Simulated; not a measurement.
Planning a GW calculation on BiAs (buckled honeycomb monolayer).

The cell holds 2 atoms: 1 As and 1 Bi. Cell: a = 3.930 Å, b = 3.930 Å, c = 26.300 Å, α = 90.0°, β = 90.0°, γ = 120.0°. Vacuum lies along c.

```xyz
2
Lattice="3.9304 0.0000 0.0000 -1.9652 3.4039 0.0000 0.0000 0.0000 26.3000" Properties=species:S:1:pos:R:3
As    0.0000    2.2692   12.3775
Bi    1.9652    1.1346   13.9225
```

The structure was relaxed with PBEsol. The runs that relaxed it are not among those shown. Spin-orbit coupling is left out unless a run names it.

Runs so far (start PBEsol, PAW set soft_1 files, 6×6×1 mesh). Times are wall times on 4 threads of Intel Xeon 6975P-C (Granite Rapids), shared host, good to a factor of about two.

```
bands summed  cutoff (eV)  gap on the mesh (eV)     time
         127           27                 1.569     11 s
         332           54                 1.739     46 s
         697           90                 1.830  3.6 min
```

What should the next rung give, with 1268 bands and screening to 135 eV, and where is the limit?

The error falls about as one over the bands when the cutoff rises with them. A line through the two highest rungs given predicts 1.867 eV; the run gave 1.835 eV, a miss of 0.032 eV, so the law fails here: the steps don't follow it yet. The two highest rungs put the limit near 1.842 eV, the pair below near 1.912 eV; neither can be trusted until a further rung is run.

Gaps are over the mesh's points; an edge off the mesh would be missed. Limits: not at the basis limit; coarse mesh for a sheet; no spin-orbit coupling.

[Paths, hosts, dates, memory and timing lines, banners, echoed tables and standing remarks are left out of the program output.]

[Logs are printed without paths, hosts, clocks, repeated set-up lines and the standing remarks that a program may print on its own settings, such as how far it seeks lower states.]

[Runs of the session that timed out or met a known fault of the program may be left out.]

[Cells called generated may have been cut or substituted from an entry of the Crystallography Open Database or the Materials Project.]

[Hosts, paths, dates, database ids (printed as entryN), source tags and the programs' standing remarks are cut or masked in the printed files.]
